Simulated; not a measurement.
# Calculated records

**A hypothetical structure for AgRuS2**

It takes space group Pmmm (No. 47, orthorhombic). Conventional cell: a = 3.064 Å, b = 3.511 Å, c = 7.055 Å, α = 90.00°, β = 90.00°, γ = 90.00°. Nearest to Ag lie 4 S at 2.55 Å. Nearest to Ru lie 4 S at 2.30 Å. Nearest to S lie 2 Ru at 2.30 Å and 2 Ag at 2.55 Å. Farther neighbours and most contacts between anions are not listed.

```
method               : DFT, PBE, plane-wave PAW, files of the set soft_1, scalar-relativistic, no spin, cell and ions relaxed at zero pressure; PAW set soft_1 (and 1 further level or step)
program              : unnamed code
settings of one run  : cutoff 420 eV, 8×7×4 k-mesh, Fermi-Dirac occupations, smearing width 0.05 eV, PAW set soft 1
cost                 : 2 runs, 8.4 s in all on 4 threads of AMD EPYC 9R45 (Zen 5), shared host (the runs of this entry)
notes                : This run has no spin polarisation although its electron count is odd. Bands cross the Fermi level, so it is a metal or semimetal at this level. The electron count is odd, which forces that without spin polarisation or a larger cell. The runs have no spin, and magnetism wasn’t tested.
space group, relaxed : Pmmm
conventional cell    : a = 3.064, b = 3.511, c = 7.055 Å; α = 90.0°, β = 90.0°, γ = 90.0°
volume per atom      : 18.97 Å³ (guess 22.66)
```

AgRuS2 relaxes to Pmmm with a = 3.064, b = 3.511 and c = 7.055 Å. The guessed volume was 19 % too large.

[Logs are printed without paths, hosts, clocks, repeated set-up lines and the standing remarks that a program may print on its own settings, such as how far it seeks lower states.]

[Hosts, paths, dates, database ids (printed as entryN), source tags and the programs' standing remarks are cut or masked in the printed files.]
